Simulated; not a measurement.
# Bi2Te2Se quintuple layer monolayer in a perpendicular field

What dipole does a perpendicular field induce in the Bi2Te2Se quintuple layer monolayer, and does the gap follow? A positive field points along +c.

Main program and level: unnamed code; plane-wave DFT, PBE-D3(BJ), built-in PAW (set soft_1); PAW set soft_1.

### Step 1. Set-up

The cell holds 5 atoms: 2 Te, 2 Bi and 1 Se. Its edges and angles: a = 4.350 Å, b = 4.350 Å, c = 45.400 Å, α = 90.0°, β = 90.0°, γ = 120.0°. Vacuum lies along c.

### Step 2. Relaxation

The starting cell is a guess, so the in-plane lattice and the atoms are relaxed first, with the slab cut off from its images along the normal.

Contents of input.yaml:

```yaml
crystal:
  lattice:
    - [4.35, 0.0, 0.0]
    - [-2.175, 3.7672105065, 0.0]
    - [0.0, 0.0, 45.4000000022]
  atoms:
    - { symbol: Te, position: [0.3333333333, 0.6666666667, 0.4207048458] }
    - { symbol: Bi, position: [0.6666666667, 0.3333333333, 0.4570484581] }
    - { symbol: Se, position: [0.0, 0.0, 0.5] }
    - { symbol: Bi, position: [0.3333333333, 0.6666666667, 0.5429515419] }
    - { symbol: Te, position: [0.6666666667, 0.3333333333, 0.5792951542] }
  periodic: [true, true, false]
kpoints:
  mp_grid: { grid: [12, 12, 1] }
hamiltonian:
  xc: pbe
  dispersion: d3bj
  pseudopotentials: { kind: paw, paw: { folder: soft_1 } }
scf:
  occupations: { method: fermi_dirac, width: 0.05 }
  convergence: { dr2_threshold: 1.0e-09 }
relax:
  f_tol: 0.004
  max_steps: 90
  cell: {}
output:
  write_potential: true
  write_density: true
  volumetric_format: npy
```

Started as:

```bash
dft run input.yaml --threads 4 --pin off --max-ram 6144MiB --backend cpu --events-out ev --progress --plain --runs-dir out
```

Numbers of over 12 decimals in the logs are rounded to 6 here.

The log of the run:

```text
Warning: relax.cell: scf.convergence.dr2_threshold = 1e-9 eV is looser than the 1.69010275792e-10 eV advised for a relaxation that steers and ends on the stress (1e-10 eV for each atom of the cell: 5, times the square of relax.cell.stress_2d_tol = 0.05 N/m over 17.2 Å (the atoms' height at the walk's start and 5 Å past either face), 2.907e-2 GPa, over a crystal's default 0.05). What an SCF threshold leaves in a stress goes as its square root, and in the free energy as the threshold itself, and one threshold admits the most on a small cell: [figures from the program's tests cut] Set scf.convergence.dr2_threshold to 1.69010275792e-10 eV or tighter. [rest of the remark cut]
Engine: dft, aarch64-unknown-linux-gnu
Pseudopotentials: kind: paw
Pseudopotential: Te, paw, valence charge 16, recommended cutoff 420 eV (normal), soft_1/Te.paw
Pseudopotential: Bi, paw, valence charge 15, recommended cutoff 420 eV (normal), soft_1/Bi.paw
Pseudopotential: Se, paw, valence charge 16, recommended cutoff 420 eV (normal), soft_1/Se.paw
Functional definition: PBE
  parameter kappa = 0.804
  parameter beta = 0.066725
  exchange = pbe_x(kappa = kappa, mu = beta*pi^2/3)
  correlation = pbe_c(beta = beta)
Crystal: 5 atoms, lattice volume = 743.986 Å³
Basis set: ecut = 420 eV, 14629 PW (Γ), exchange–correlation on 60×60×640 points (8 copies of the dense FFT grid, shifted against one another)
Bands: 47, of which v1, the nominal top of the filled ones, is band 39 counted from 1 (38 counted from 0)
Symmetry: 12 space group operations
Space group: P-3m1 (ITA 164), of the structure as read, at distance tolerance 9.1e-5 Å
k-points: 19 of 144
Non-local potential: Te, projectors of the file, l = 0: 2, l = 1: 2, l = 2: 2, l = 3: 1
Non-local potential: Bi, projectors of the file, l = 0: 2, l = 1: 2, l = 2: 2, l = 3: 1
Non-local potential: Se, projectors of the file, l = 0: 2, l = 1: 2, l = 2: 3, l = 3: 1
PAW form: soft (Blöchl's): semilocal exchange-correlation on the pseudo side does not see the compensation charge
PAW one-centre angular grid: Te, 590 points (default); XC on 64 Gauss nodes
PAW one-centre angular grid: Bi, 590 points (default); XC on 64 Gauss nodes
PAW one-centre angular grid: Se, 590 points (default); XC on 64 Gauss nodes
Initial density: superposition of atomic densities (neutral atoms: chi_scale 0, normalization atom)
Initial wavefunctions: pseudopotential atomic-orbital guess
Functional: x = pbe(κ = 0.804, μ = 0.219515), c = pbe(β = 0.066725)
iter 1 solved again at ethr=2.91e-3 eV; its pass at ethr=3.10e-3 eV (dr2=2.27e0 eV) is discarded
SCF iter   1: F=—  HF=-44231.303196 eV  |F-HF|=—  |Δ(HF+E_count)|=         —  Δρ=1.15e-2  dr2=2.24e0  ethr=2.91e-3  ⟨swp⟩=1.3  Hψ=6798  notcnv=0
preconditioner: auto → Resta (q_TF=auto, 1.873 Å⁻¹)  ε∞=1.7  [insulator: Δε(μ)=1.048 eV  Ē_g=8.700 eV  σ=0.050 eV  W_gap=1.00  n_scr=104 (ndim 8)  ℏωp=7.2 eV  f_vac=0.752  D(μ)=0.00/eV (n_scr^D=0)  ε∞_Penn≈1.7  vacuum switching on, ρ_ref=5.5e-3 e/Å³]
SCF iter   2: F=—  HF=-44230.761347 eV  |F-HF|=—  |Δ(HF+E_count)|=   5.42e-1  Δρ=4.50e-3  dr2=1.78e-1  ethr=2.88e-3  ⟨swp⟩=3.9  Hψ=1635  notcnv=0
SCF iter   3: F=—  HF=-44230.744435 eV  |F-HF|=—  |Δ(HF+E_count)|=   1.69e-2  Δρ=2.46e-3  dr2=1.34e-1  ethr=2.29e-4  ⟨swp⟩=3.9  Hψ=2275  notcnv=0  defer=29
SCF iter   4: F=—  HF=-44230.755267 eV  |F-HF|=—  |Δ(HF+E_count)|=   1.08e-2  Δρ=1.94e-3  dr2=1.94e-1  ethr=1.71e-4  ⟨swp⟩=4.1  Hψ=1314  notcnv=0  defer=29
SCF iter   5: F=—  HF=-44230.743911 eV  |F-HF|=—  |Δ(HF+E_count)|=   1.14e-2  Δρ=1.26e-3  dr2=7.81e-2  ethr=1.71e-4  ⟨swp⟩=2.0  Hψ=1013  notcnv=0  defer=29
SCF iter   6: F=—  HF=-44230.736904 eV  |F-HF|=—  |Δ(HF+E_count)|=   7.01e-3  Δρ=4.07e-4  dr2=8.01e-3  ethr=1.00e-4  ⟨swp⟩=2.1  Hψ=1123  notcnv=0  defer=29
SCF iter   7: F=—  HF=-44230.736250 eV  |F-HF|=—  |Δ(HF+E_count)|=   6.55e-4  Δρ=7.16e-5  dr2=2.34e-4  ethr=1.03e-5  ⟨swp⟩=2.1  Hψ=1061  notcnv=0  defer=29
SCF iter   8: F=—  HF=-44230.736247 eV  |F-HF|=—  |Δ(HF+E_count)|=   2.58e-6  Δρ=1.26e-5  dr2=1.40e-6  ethr=3.00e-7  ⟨swp⟩=3.1  Hψ=1470  notcnv=0  defer=29
SCF iter   9: F=—  HF=-44230.736398 eV  |F-HF|=—  |Δ(HF+E_count)|=   1.51e-4  Δρ=3.89e-6  dr2=1.31e-7  ethr=1.80e-9  ⟨swp⟩=3.3  Hψ=2011  notcnv=0  defer=29
SCF iter  10: F=—  HF=-44230.736398 eV  |F-HF|=—  |Δ(HF+E_count)|=   3.55e-8  Δρ=1.23e-6  dr2=1.58e-8  ethr=1.68e-10  ⟨swp⟩=3.0  Hψ=1732  notcnv=0  defer=29
SCF iter  11: F=-44230.736398 eV  HF=-44230.736398 eV  |F-HF|=4.51e-10  |Δ(HF+E_count)|=   3.25e-9  Δρ=2.42e-7  dr2=4.58e-10  ethr=1.28e-12  ⟨swp⟩=9.9  Hψ=7279  notcnv=0
SCF 1 converged in 11 iterations: F = -44230.736398 eV  dr2 = 4.58e-10
  greatest PAW one-centre occupation: 1.000 electrons in one spin orbital (limit 2), on the Se atom at site 2 (counted from 0), in its partial waves of l = 2
relax step   1: F+E_penalty+E_count = -44230.73639829 eV  Δ(F+E_penalty+E_count) = +0.000e0 eV  max|allowed force component| = 9.973e-1 eV/Å  Δτ_max = 0.0000 Å  P = -0.835 N/m  Ω = 743.986 Å³  fix = [c, alpha, beta]  reactions: c -0.000 N/m  (11 SCF iters, accepted)
Crystal: 5 atoms, lattice volume = 728.695 Å³
Basis set: ecut = 420 eV, 14185 PW (Γ), exchange–correlation on 60×60×640 points (8 copies of the dense FFT grid, shifted against one another)
Initial density: handed on by an earlier stage of this run
Initial wavefunctions: those handed on with the density
iter 1 solved again at ethr=1.03e-3 eV; its pass at ethr=3.10e-3 eV (dr2=8.06e-1 eV) is discarded
SCF iter   1: F=—  HF=-44230.867774 eV  |F-HF|=—  |Δ(HF+E_count)|=         —  Δρ=3.11e-3  dr2=8.05e-1  ethr=1.03e-3  ⟨swp⟩=2.3  Hψ=5394  notcnv=0
preconditioner: auto → Resta (q_TF=auto, 1.880 Å⁻¹)  ε∞=1.7  [insulator: Δε(μ)=0.969 eV  Ē_g=8.512 eV  σ=0.050 eV  W_gap=1.00  n_scr=104 (ndim 8)  ℏωp=7.3 eV  f_vac=0.754  D(μ)=0.00/eV (n_scr^D=0)  ε∞_Penn≈1.7  vacuum switching on, ρ_ref=5.3e-3 e/Å³]
SCF iter   2: F=—  HF=-44231.091748 eV  |F-HF|=—  |Δ(HF+E_count)|=   2.24e-1  Δρ=6.80e-3  dr2=3.60e0  ethr=1.03e-3  ⟨swp⟩=5.7  Hψ=2177  notcnv=0  defer=14  recentre
SCF iter   3: F=—  HF=-44230.785347 eV  |F-HF|=—  |Δ(HF+E_count)|=   3.06e-1  Δρ=1.59e-3  dr2=1.03e-1  ethr=1.03e-3  ⟨swp⟩=4.4  Hψ=1532  notcnv=0  defer=28
SCF iter   4: F=—  HF=-44230.772094 eV  |F-HF|=—  |Δ(HF+E_count)|=   1.33e-2  Δρ=6.15e-4  dr2=3.01e-3  ethr=1.32e-4  ⟨swp⟩=3.2  Hψ=1509  notcnv=0  defer=28
SCF iter   5: F=—  HF=-44230.772194 eV  |F-HF|=—  |Δ(HF+E_count)|=   1.00e-4  Δρ=1.44e-4  dr2=1.45e-4  ethr=3.86e-6  ⟨swp⟩=3.0  Hψ=1454  notcnv=0  defer=28
[...]
SCF iter   5: F=—  HF=-44230.868286 eV  |F-HF|=—  |Δ(HF+E_count)|=   8.98e-6  Δρ=6.28e-5  dr2=2.50e-5  ethr=4.79e-7  ⟨swp⟩=3.1  Hψ=1554  notcnv=0  defer=28
SCF iter   6: F=—  HF=-44230.868308 eV  |F-HF|=—  |Δ(HF+E_count)|=   2.15e-5  Δρ=2.41e-5  dr2=4.55e-6  ethr=3.20e-8  ⟨swp⟩=2.9  Hψ=1728  notcnv=0  defer=28
SCF iter   7: F=—  HF=-44230.868448 eV  |F-HF|=—  |Δ(HF+E_count)|=   1.40e-4  Δρ=7.79e-6  dr2=3.64e-7  ethr=5.83e-9  ⟨swp⟩=3.4  Hψ=1681  notcnv=0  defer=28
SCF iter   8: F=—  HF=-44230.868448 eV  |F-HF|=—  |Δ(HF+E_count)|=   3.45e-7  Δρ=1.26e-6  dr2=3.78e-8  ethr=4.66e-10  ⟨swp⟩=3.4  Hψ=1801  notcnv=0  defer=28
SCF iter   9: F=—  HF=-44230.868448 eV  |F-HF|=—  |Δ(HF+E_count)|=   6.41e-9  Δρ=4.85e-7  dr2=1.77e-9  ethr=4.85e-11  ⟨swp⟩=3.0  Hψ=1656  notcnv=0  defer=28
SCF iter  10: F=-44230.868448 eV  HF=-44230.868448 eV  |F-HF|=5.46e-10  |Δ(HF+E_count)|=   3.17e-9  Δρ=1.12e-7  dr2=4.63e-10  ethr=1.28e-12  ⟨swp⟩=11.3  Hψ=6002  notcnv=0
SCF 3 converged in 10 iterations: F = -44230.868448 eV  dr2 = 4.63e-10
relax step   3: F+E_penalty+E_count = -44230.86844829 eV  Δ(F+E_penalty+E_count) = -9.601e-2 eV  max|allowed force component| = 3.242e-2 eV/Å  Δτ_max = 0.0876 Å  P = -0.656 N/m  Ω = 728.332 Å³  energy of the carried Pulay correction = +3.570e-4 eV  fix = [c, alpha, beta]  reactions: c -0.000 N/m  (10 SCF iters, accepted)
[...]
relax step   4: F+E_penalty+E_count = -44230.87219664 eV  Δ(F+E_penalty+E_count) = -3.748e-3 eV  max|allowed force component| = 1.320e-2 eV/Å  Δτ_max = 0.0102 Å  P = -0.240 N/m  Ω = 721.860 Å³  energy of the carried Pulay correction = +5.069e-4 eV  fix = [c, alpha, beta]  reactions: c -0.000 N/m  (8 SCF iters, accepted)
[...]
relax step   5: F+E_penalty+E_count = -44230.87290813 eV  Δ(F+E_penalty+E_count) = -7.115e-4 eV  max|allowed force component| = 5.989e-4 eV/Å  Δτ_max = 0.0073 Å  P = +0.004 N/m  Ω = 717.826 Å³  energy of the carried Pulay correction = +6.009e-4 eV  fix = [c, alpha, beta]  reactions: c +0.000 N/m  (7 SCF iters, accepted)
Initial wavefunctions: pseudopotential atomic-orbital guess (no wavefunctions were taken with the density)
iter 1 solved again at ethr=1.55e-6 eV; its pass at ethr=3.10e-3 eV (dr2=1.21e-3 eV) is discarded
SCF iter   1: F=—  HF=-44230.872511 eV  |F-HF|=—  |Δ(HF+E_count)|=         —  Δρ=1.47e-5  dr2=4.76e-7  ethr=1.55e-6  ⟨swp⟩=5.3  Hψ=8997  notcnv=0
eigensolver tolerance schedule: the retry pair's looser diagonalisation over-reported the residual by 2544.93 of it (diagonalisation noise at an unbounded share of the residual, at the tolerance the schedule requests for it); recorded, not acted on — ethr = c·dr2/N_el stays at c = 1.0e-1
preconditioner: auto → Resta (q_TF=auto, 1.885 Å⁻¹)  ε∞=1.7  [insulator: Δε(μ)=0.927 eV  Ē_g=8.603 eV  σ=0.050 eV  W_gap=1.00  n_scr=92 (ndim 8)  ℏωp=7.3 eV  f_vac=0.754  D(μ)=0.00/eV (n_scr^D=0)  ε∞_Penn≈1.7  vacuum switching on, ρ_ref=5.4e-3 e/Å³]
SCF iter   2: F=—  HF=-44230.872311 eV  |F-HF|=—  |Δ(HF+E_count)|=   1.99e-4  Δρ=7.37e-6  dr2=1.23e-7  ethr=6.10e-10  ⟨swp⟩=4.6  Hψ=2682  notcnv=0
SCF iter   3: F=—  HF=-44230.872312 eV  |F-HF|=—  |Δ(HF+E_count)|=   7.71e-8  Δρ=3.23e-6  dr2=7.04e-8  ethr=1.57e-10  ⟨swp⟩=2.8  Hψ=1621  notcnv=0
SCF iter   4: F=—  HF=-44230.872312 eV  |F-HF|=—  |Δ(HF+E_count)|=   5.05e-8  Δρ=2.04e-6  dr2=2.82e-7  ethr=9.03e-11  ⟨swp⟩=3.9  Hψ=1832  notcnv=0  recentre
SCF iter   5: F=—  HF=-44230.872312 eV  |F-HF|=—  |Δ(HF+E_count)|=   2.98e-8  Δρ=1.27e-6  dr2=1.31e-8  ethr=9.03e-11  ⟨swp⟩=2.3  Hψ=1141  notcnv=0
SCF iter   6: F=-44230.872312 eV  HF=-44230.872312 eV  |F-HF|=1.38e-10  |Δ(HF+E_count)|=   3.61e-9  Δρ=3.30e-7  dr2=5.33e-10  ethr=1.28e-12  ⟨swp⟩=14.4  Hψ=7361  notcnv=0
SCF 6 converged in 6 iterations: F = -44230.872312 eV  dr2 = 5.33e-10
relax step   6: F+E_penalty+E_count = -44230.87231153 eV  Δ(F+E_penalty+E_count) = +5.966e-4 eV  max|allowed force component| = 5.864e-4 eV/Å  Δτ_max = 0.0000 Å  P = +0.004 N/m  Ω = 717.826 Å³  fix = [c, alpha, beta]  reactions: c +0.000 N/m  stress off target by 3.76e-3 N/m on what of the cell is left free  SCF on the basis re-selected at this cell (its energy is not comparable with the rows above)  (6 SCF iters)
basis re-selected at this cell: Δ(F+E_penalty+E_count) = +5.966e-4 eV, ΔP = -0.001 N/m vs the last step (what re-selecting the basis moved, of the pressure what is left beyond the Pulay correction that the steps carried, after the strain that the cell walked since its last selection, with what the two solves' SCF thresholds leave and, on support functions, any second-order correction that the steps lacked; it is no m [...]
WARN: The output density's exchange-correlation potential varies sharply where the density is thin. Do not read a vacuum level from v_tot or v_xc, or from such a field of the output density. On a cell that repeats whose density bears no net charge and no dipole along the vacuum's axis use v_es (v_loc + v_h of the components); under efield.dipole_correction with no amplitude use v_es + v_field, which holds any externa [...]
SCF converged after 6 iterations
Free energy (F): -44230.872312 eV
Harris-Foulkes:  -44230.872312 eV  (|F-HF|=1.38e-10)
Internal energy: -44230.872306 eV  (E = F + TS)
E sigma→0 (E₀):  -44230.872309 eV
Entropy (-TS):   -0.000005 eV (-0.001 meV/atom)
Fermi energy:    -4.853486 eV
--- Per-component energies (eV) ---
  E_band       = -2199.506779
  E_kinetic    = 958.514508
  E_local      = -297894.595292  (includes V_loc(G=0)·N_el)
  E_nonlocal   = 594.690706
  E_hartree    = 148131.204791
  E_xc         = -634.160113
  E_vxc        = -556.971760  (∫ρ·V_xc dr)
  E_paw        = -32795.252768  (= ΣΔE_a)
  E_vpaw       = -1563.560435  (= ΣTr[D̂ρ^β])
  E_aug_tail   = 0.000236  (compensation charges beyond the density's cutoff)
  E_ewald      = 137410.456681
  E_disp       = -1.731055  (pairwise vdW)
  E_smearing   = -0.000005  (= −TS)
  E_closure    = 0.000000  (closes the sum)
  Σ components = -44230.872312   (vs F -44230.872312, Δ=0.00e0)
--- Forces (eV/Å), atoms counted from 1 ---
  atom   1  Te     0.00000000     0.00000000     0.00044628
  atom   2  Bi     0.00000000     0.00000000    -0.00058637
  atom   3  Se     0.00000000    -0.00000000     0.00000000
  atom   4  Bi     0.00000000    -0.00000000     0.00058637
  atom   5  Te     0.00000000    -0.00000000    -0.00044628
  max |Σ_I F_I| component: 4.63e-18 eV/Å
--- 2D stress c σ (N/m, compression-positive) ---
        0.003764       0.000000      -0.000000
        0.000000       0.003764      -0.000000
       -0.000000      -0.000000       0.000000
  P = ½ c Tr σ = 0.0038 N/m
--- Band table (eV; the first three rows and the last of 19) ---
  k-point 0: bands = [... 35 lower, -6.0145, -5.7842, -5.7193, -5.7193, -4.4559, -3.6024, -3.6024, -2.8805, ... 4 higher]
  k-point 1: bands = [... 35 lower, -6.1033, -5.9822, -5.7352, -5.3832, -4.0609, -3.6024, -3.4839, -2.7866, ... 4 higher]
  k-point 2: bands = [... 35 lower, -6.3602, -5.7955, -5.7772, -5.5589, -3.8633, -3.2250, -3.0859, -2.5446, ... 4 higher]
  k-point 18: bands = [... 35 lower, -7.6052, -6.6983, -5.8577, -5.8577, -3.5092, -2.4515, -2.4515, -1.6159, ... 4 higher]
  the weakly bound empty levels are not read free of the cell's end (no_gap_told)
--- Relaxed structure (5 steps of the walk, 5 accepted, 1 SCFs on fresh bases) ---
  F+E_penalty+E_count = -44230.87231153 eV   max|allowed force component| = 5.864e-4 eV/Å   (the final SCF, on the basis selected at the relaxed cell)
  cell:  # Å, volume = 717.8262 Å³
    - [4.272838, 0, 0]
    - [-2.136419, 3.700386, 0]
    - [0, 0, 45.4000000022]
  atoms:
    - { symbol: Te, position: [0.333333, 0.666667, 0.419992] }
    - { symbol: Bi, position: [0.666667, 0.333333, 0.459198] }
    - { symbol: Se, position: [0, 0, 0.500000] }
    - { symbol: Bi, position: [0.333333, 0.666667, 0.540802] }
    - { symbol: Te, position: [0.666667, 0.333333, 0.580008] }
```

Run time: 70 s. Hardware: 4 threads of Arm Neoverse V1, shared host; peak memory 1.4 GiB; 4.5 min of CPU time.

The steps of the relaxation:

```
step  energy less that of the first step (eV)  largest force component (eV/Å)  volume (Å³)
   1                                   0.0000                          0.9973       743.99
   2                                  -0.0360                          0.9369       728.70
   3                                  -0.1321                          0.0324       728.33
   4                                  -0.1358                          0.0132       721.86
   5                                  -0.1365                          0.0006       717.83
  6*                                  -0.1359                          0.0006       717.83
```

Relaxation steps marked * repeat the geometry before them on a plane-wave basis chosen anew for their cell, so energy and pressure can jump there.

Forces are held to the 12 operations that the run works with; a distortion that breaks them can't arise in this run.

```
cell as run  before  after  change
      a (Å)   4.350  4.273  -1.8 %
      b (Å)   4.350  4.273  -1.8 %
```

The atoms that moved most (Å, along periodic axes as changes of fractional coordinates times the final cell, across vacuum about the mean position):

```
atom     dx     dy      dz  length
 Bi4  0.000  0.000  -0.098   0.098
 Bi2  0.000  0.000   0.098   0.098
 Te1  0.000  0.000  -0.032   0.032
 Te5  0.000  0.000   0.032   0.032
```

The relaxed structure:

```xyz
5
Lattice="4.2728 0.0000 0.0000 -2.1364 3.7004 0.0000 0.0000 0.0000 45.4000" Properties=species:S:1:pos:R:3
Te    0.0000    2.4669   19.0676
Bi    2.1364    1.2335   20.8476
Se    0.0000    0.0000   22.7000
Bi    0.0000    2.4669   24.5524
Te    2.1364    1.2335   26.3324
```

The lattice constant a goes from 4.350 to 4.273 Å.

(Continued in part 2 of 2.)

[Logs are printed without paths, hosts, clocks, repeated set-up lines and the standing remarks that a program may print on its own settings, such as how far it seeks lower states.]

[Hosts, paths, dates, database ids (printed as entryN), source tags and the programs' standing remarks are cut or masked in the printed files.]

[Maps of the electrostatic potential energy from the program leave out the sawtooth potential of an applied field or a dipole correction, so their vacuum need not be flat; planar profiles and work functions include it.]
